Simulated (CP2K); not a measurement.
## Near-edge X-ray absorption of maleic anhydride by TDDFT

Aim: the absorption lines of gas-phase maleic anhydride (C K edge), atom by atom, and how they depend on functional, basis and the core-level correction.

Calculated with CP2K 2026.2; linear-response TDDFT with core-valence separation, all-electron GAPW.

This is a report of a sequence of runs, with most program output left out.

**1. The starting structure**

Bond lengths: O1–C2 1.216 Å, C2–O3 1.348 Å, O3–C4 1.348 Å, C4–O5 1.216 Å, C4–C6 1.455 Å, C2–C7 1.455 Å, C6–C7 1.326 Å, C6–H8 1.075 Å, C7–H9 1.075 Å. Angles: O1–C2–O3 127.0°, O1–C2–C7 125.0°, O3–C2–C7 108.0°, C2–O3–C4 109.1°, O3–C4–O5 127.0°, O3–C4–C6 108.0°, O5–C4–C6 125.0°, C4–C6–C7 107.4°, C4–C6–H8 123.7°, C7–C6–H8 128.9°, C2–C7–C6 107.4°, C2–C7–H9 123.7°, C6–C7–H9 128.9°.

**2. Geometry**

The start structure is a rough guess, built from the bonding pattern.

The input, run.inp:

```
&GLOBAL
  PROJECT mol
  RUN_TYPE GEO_OPT
  PRINT_LEVEL LOW
  PREFERRED_DIAG_LIBRARY SCALAPACK
&END GLOBAL
&MOTION
  &GEO_OPT
    OPTIMIZER BFGS
    MAX_ITER 60
    MAX_FORCE 6.0E-4
    MAX_DR 6.0E-3
    RMS_DR 3.0E-3
  &END GEO_OPT
&END MOTION
&FORCE_EVAL
  &DFT
    BASIS_SET_FILE_NAME BASIS_MOLOPT_UZH
    POTENTIAL_FILE_NAME POTENTIAL_UZH
    CHARGE 0
    &MGRID
      CUTOFF 320
      REL_CUTOFF 40
    &END MGRID
    &SCF
      EPS_SCF 1.0E-6
      MAX_SCF 60
    &END SCF
    &XC
      &XC_FUNCTIONAL PBE
      &END XC_FUNCTIONAL
    &END XC
  &END DFT
  &SUBSYS
    &CELL
      ABC 12 12 12
      PERIODIC XYZ
    &END CELL
    &TOPOLOGY
      &CENTER_COORDINATES
      &END CENTER_COORDINATES
    &END TOPOLOGY
    &COORD
      O     2.442800    0.305400    0.195300
      C     1.229400    0.286800    0.122300
      O     0.392800    1.334400    0.263300
      C    -0.877500    0.908700    0.113600
      O    -1.886800    1.583500    0.177400
      C    -0.845300   -0.522800   -0.142800
      C     0.426900   -0.898400   -0.137600
      H    -1.725400   -1.119700   -0.301000
      H     0.843000   -1.877900   -0.290400
    &END COORD
    &KIND O
      BASIS_SET TZV2P-MOLOPT-PBE-GTH-q6
      POTENTIAL GTH-PBE-q6
    &END KIND
    &KIND C
      BASIS_SET TZV2P-MOLOPT-PBE-GTH-q4
      POTENTIAL GTH-PBE-q4
    &END KIND
    &KIND H
      BASIS_SET TZV2P-MOLOPT-PBE-GTH-q1
      POTENTIAL GTH-PBE-q1
    &END KIND
  &END SUBSYS
&END FORCE_EVAL
```

Started as:

```console
> OMP_NUM_THREADS=4 cp2k.psmp -i run.inp -o run.out
```

It took 5 min on 4 threads of Arm Neoverse N1, shared host; peak memory 1.1 GiB.

The optimisation converged. Bond lengths (Å): O1–C2 1.207, C2–O3 1.417, C2–C7 1.486, O3–C4 1.420, C4–O5 1.207, C4–C6 1.487, C6–C7 1.340, C–H 1.086.

**3. C K edge, PBEh(45%), aug-cc-pVDZ**

One atom of each bonding pattern is excited: C2 (bonded to C and 2 O), counted 2 times and C6 (bonded to 2 C and H), counted 2 times.

The input, run.inp:

```
&GLOBAL
  PROJECT mol
  RUN_TYPE ENERGY
  PRINT_LEVEL LOW
  PREFERRED_DIAG_LIBRARY SCALAPACK
&END GLOBAL
&FORCE_EVAL
  &DFT
    BASIS_SET_FILE_NAME EMSL_BASIS_SETS
    POTENTIAL_FILE_NAME POTENTIAL
    AUTO_BASIS RI_XAS MEDIUM
    CHARGE 0
    &MGRID
      CUTOFF 300
      REL_CUTOFF 50
      NGRIDS 5
    &END MGRID
    &QS
      METHOD GAPW
    &END QS
    &POISSON
      PERIODIC NONE
      PSOLVER WAVELET
    &END POISSON
    &SCF
      SCF_GUESS ATOMIC
      EPS_SCF 1.0E-07
      MAX_SCF 60
    &END SCF
    &XC
      &XC_FUNCTIONAL
        &HYB_GGA_XC_PBEH
          _BETA 0.45
        &END HYB_GGA_XC_PBEH
      &END XC_FUNCTIONAL
      &HF
        FRACTION 0.45
        &MEMORY
          MAX_MEMORY 6000
        &END MEMORY
      &END HF
    &END XC
    &XAS_TDP
      &DONOR_STATES
        DEFINE_EXCITED BY_INDEX
        ATOM_LIST 2 6
        STATE_TYPES 1s 1s
        N_SEARCH 7
        LOCALIZE
      &END DONOR_STATES
      TAMM_DANCOFF T
      N_EXCITED 30
      GRID C 150 200
      &KERNEL
        RI_REGION 3
        &XC_FUNCTIONAL
          &HYB_GGA_XC_PBEH
            _BETA 0.45
          &END HYB_GGA_XC_PBEH
        &END XC_FUNCTIONAL
        &EXACT_EXCHANGE
          FRACTION 0.45
        &END EXACT_EXCHANGE
      &END KERNEL
    &END XAS_TDP
    &LOCALIZE
    &END LOCALIZE
  &END DFT
  &SUBSYS
    &CELL
      ABC 13 13 13
      PERIODIC NONE
    &END CELL
    &TOPOLOGY
      &CENTER_COORDINATES
      &END CENTER_COORDINATES
    &END TOPOLOGY
    &COORD
      O     2.472128    0.321985    0.198534
      C     1.269748    0.250444    0.119402
      O     0.423285    1.375241    0.284035
      C    -0.911846    0.920329    0.119714
      O    -1.868291    1.653120    0.198919
      C    -0.866480   -0.541496   -0.150527
      C     0.414342   -0.934341   -0.150755
      H    -1.769798   -1.123202   -0.309661
      H     0.836912   -1.922079   -0.309661
    &END COORD
    &KIND O
      BASIS_SET aug-cc-pVDZ
      POTENTIAL ALL
    &END KIND
    &KIND C
      BASIS_SET aug-cc-pVDZ
      POTENTIAL ALL
    &END KIND
    &KIND H
      BASIS_SET aug-cc-pVDZ
      POTENTIAL ALL
    &END KIND
  &END SUBSYS
&END FORCE_EVAL
```

Wall time 73 s (4 threads); peak memory 2 GiB; 3.3 min of CPU time.

179 basis functions. The leading line of an atom is its first one with 35 % of the strongest within 2.5 eV of its lowest line over the strength cut. The first lines with a strength over 0.0015, states within 0.01 eV together:

| atom | energy (eV) | states | strength, one atom |
| --- | --- | --- | --- |
| C2 (bonded to C and 2 O), 2 alike | 283.02 | 1 | 0.0559 |
|  | 286.93 | 1 | 0.0245 |
|  | 288.67 | 1 | 0.0122 |
|  | 289.74 | 2 | 0.0048 |
|  | 290.01 | 1 | 0.0069 |
|  | 290.11 | 1 | 0.0273 |
|  | 290.69 | 1 | 0.0250 |
| C6 (bonded to 2 C and H), 2 alike | 280.38 | 1 | 0.0435 |
|  | 285.27 | 1 | 0.0148 |
|  | 285.64 | 1 | 0.0119 |
|  | 286.59 | 1 | 0.0114 |
|  | 286.74 | 1 | 0.0032 |
|  | 287.31 | 1 | 0.0033 |
|  | 287.58 | 1 | 0.0057 |

On this uncorrected scale the thresholds (GW2X ionisation energy less its shift, from the run below) lie at C2 290.9 and C6 288.1 eV; lines above them are discretised continuum.

Broadened with Gaussians of full width 0.5 eV, alike atoms added (oscillator strength per eV; rows of zeros left out):

| E (eV) | sum | C2 | C6 |
| --- | --- | --- | --- |
| 279.75 | 0.002 | 0.000 | 0.002 |
| 280.00 | 0.034 | 0.000 | 0.034 |
| 280.25 | 0.136 | 0.000 | 0.136 |
| 280.50 | 0.138 | 0.000 | 0.138 |
| 280.75 | 0.036 | 0.000 | 0.036 |
| 281.00 | 0.002 | 0.000 | 0.002 |
| 282.50 | 0.011 | 0.011 | 0.000 |
| 282.75 | 0.093 | 0.093 | 0.000 |
| 283.00 | 0.208 | 0.208 | 0.000 |
| 283.25 | 0.118 | 0.118 | 0.000 |
| 283.50 | 0.017 | 0.017 | 0.000 |
| 283.75 | 0.001 | 0.001 | 0.000 |
| 284.75 | 0.003 | 0.000 | 0.003 |
| 285.00 | 0.026 | 0.000 | 0.026 |
| 285.25 | 0.064 | 0.000 | 0.064 |
| 285.50 | 0.067 | 0.000 | 0.067 |
| 285.75 | 0.043 | 0.000 | 0.043 |
| 286.00 | 0.012 | 0.000 | 0.012 |
| 286.25 | 0.014 | 0.001 | 0.014 |
| 286.50 | 0.057 | 0.012 | 0.045 |
| 286.75 | 0.108 | 0.064 | 0.044 |
| 287.00 | 0.104 | 0.087 | 0.018 |
| 287.25 | 0.050 | 0.030 | 0.020 |
| 287.50 | 0.032 | 0.003 | 0.029 |
| 287.75 | 0.027 | 0.000 | 0.027 |
| 288.00 | 0.035 | 0.000 | 0.034 |
| 288.25 | 0.037 | 0.007 | 0.031 |
| 288.50 | 0.055 | 0.033 | 0.022 |
| 288.75 | 0.073 | 0.042 | 0.031 |
| 289.00 | 0.082 | 0.014 | 0.069 |
| 289.25 | 0.067 | 0.002 | 0.065 |
| 289.50 | 0.034 | 0.013 | 0.021 |
| 289.75 | 0.071 | 0.055 | 0.015 |
| 290.00 | 0.144 | 0.125 | 0.018 |
| 290.25 | 0.125 | 0.108 | 0.017 |
| 290.50 | 0.097 | 0.085 | 0.012 |
| 290.75 | 0.100 | 0.092 | 0.008 |
| 291.00 | 0.040 | 0.036 | 0.004 |
| 291.25 | 0.014 | 0.011 | 0.003 |
| 291.50 | 0.019 | 0.009 | 0.010 |
| 291.75 | 0.035 | 0.018 | 0.016 |
| 292.00 | 0.046 | 0.037 | 0.009 |
| 292.25 | 0.041 | 0.034 | 0.006 |
| 292.50 | 0.031 | 0.020 | 0.011 |
| 292.75 | 0.033 | 0.017 | 0.016 |
| 293.00 | 0.061 | 0.046 | 0.015 |
| 293.25 | 0.078 | 0.058 | 0.020 |

**4. GW2X correction, C K edge**

Changed: GW2X switched on. The orbitals of the earlier run with this functional and basis are copied in, so most of the SCF is skipped.

run.inp, as its differences from that of step 3:

```diff
@@ -25,3 +25,3 @@
     &SCF
-      SCF_GUESS ATOMIC
+      SCF_GUESS RESTART
       EPS_SCF 1.0E-07
@@ -64,2 +64,4 @@
       &END KERNEL
+      &GW2X
+      &END GW2X
     &END XAS_TDP
```

Run time: 27 s. Hardware: 4 threads; peak memory 2.1 GiB.

The closing ENERGY line (-377.253 Ha) differs from the SCF total energy (-378.937 Ha); it is printed after the GW2X step and isn't used here.

Against PBEh(45%) in aug-cc-pVDZ, the leading lines move by +6.55 eV (C2, to 289.57) and +6.05 eV (C6, to 286.43).

| atom | GW2X shift (eV) | core ionisation energy (eV) | leading line (eV) | term value (eV) |
| --- | --- | --- | --- | --- |
| C2 | 6.55 | 297.44 | 289.57 | 7.87 |
| C6 | 6.05 | 294.19 | 286.43 | 7.76 |

**5. Another basis, C K edge**

Changed: basis from aug-cc-pVDZ to aug-pc-1.

run.inp, as its differences from that of step 3:

```diff
@@ -89,3 +89,3 @@
     &KIND O
-      BASIS_SET aug-cc-pVDZ
+      BASIS_SET aug-pc-1
       POTENTIAL ALL
@@ -93,3 +93,3 @@
     &KIND C
-      BASIS_SET aug-cc-pVDZ
+      BASIS_SET aug-pc-1
       POTENTIAL ALL
@@ -97,3 +97,3 @@
     &KIND H
-      BASIS_SET aug-cc-pVDZ
+      BASIS_SET aug-pc-1
       POTENTIAL ALL
```

It took 72 s on 4 threads; peak memory 2 GiB.

Against PBEh(45%) in aug-cc-pVDZ, the leading lines move by -0.21 eV (C2, to 282.81) and -0.32 eV (C6, to 280.06); the strength of C2's goes from 0.0559 to 0.0593.

| atom | energy (eV) | states | strength, one atom |
| --- | --- | --- | --- |
| C2 (bonded to C and 2 O), 2 alike | 282.81 | 1 | 0.0593 |
|  | 286.74 | 1 | 0.0257 |
|  | 288.47 | 1 | 0.0124 |
|  | 289.52 | 1 | 0.0027 |
| C6 (bonded to 2 C and H), 2 alike | 280.06 | 1 | 0.0456 |
|  | 285.00 | 1 | 0.0155 |
|  | 285.35 | 1 | 0.0119 |
|  | 286.27 | 1 | 0.0121 |

**6. The C K edge level by level**

| level | exact exchange (%) | C2 (eV) | C6 (eV) |
| --- | --- | --- | --- |
| PBEh(45%) | 45 | 283.02 | 280.38 |
| PBEh(45%) + GW2X | 45 | 289.57 | 286.43 |

Leading lines.

**7. What came out**

```yaml
c_1s_ionisation_energy_pbeh_45_gw2x: C2 297.44 and C6 294.19 eV
c_k_edge_leading_lines_pbeh_45_gw2x: C2 289.57 eV and C6 286.43 eV
```

What this shows: At PBEh(45%) + GW2X the leading lines run from C6 (bonded to 2 C and H) to C2 (bonded to C and 2 O) over 3.14 eV. Lines are vertical, at one geometry, with no vibrational structure. GW2X ionisation energies and lines can be off by 1 to 2 eV either way, and a good line position may hide errors that cancel. These values hold no scalar relativity, about 0.1 eV for C 1s. Rydberg lines, and the discretised continuum above threshold, depend on the basis and the box.

[Logs are printed without paths, hosts, clocks, repeated set-up lines and the standing remarks that a program may print on its own settings, such as how far it seeks lower states.]

[Hosts, paths, dates, database ids (printed as entryN), source tags and the programs' standing remarks are cut or masked in the printed files.]
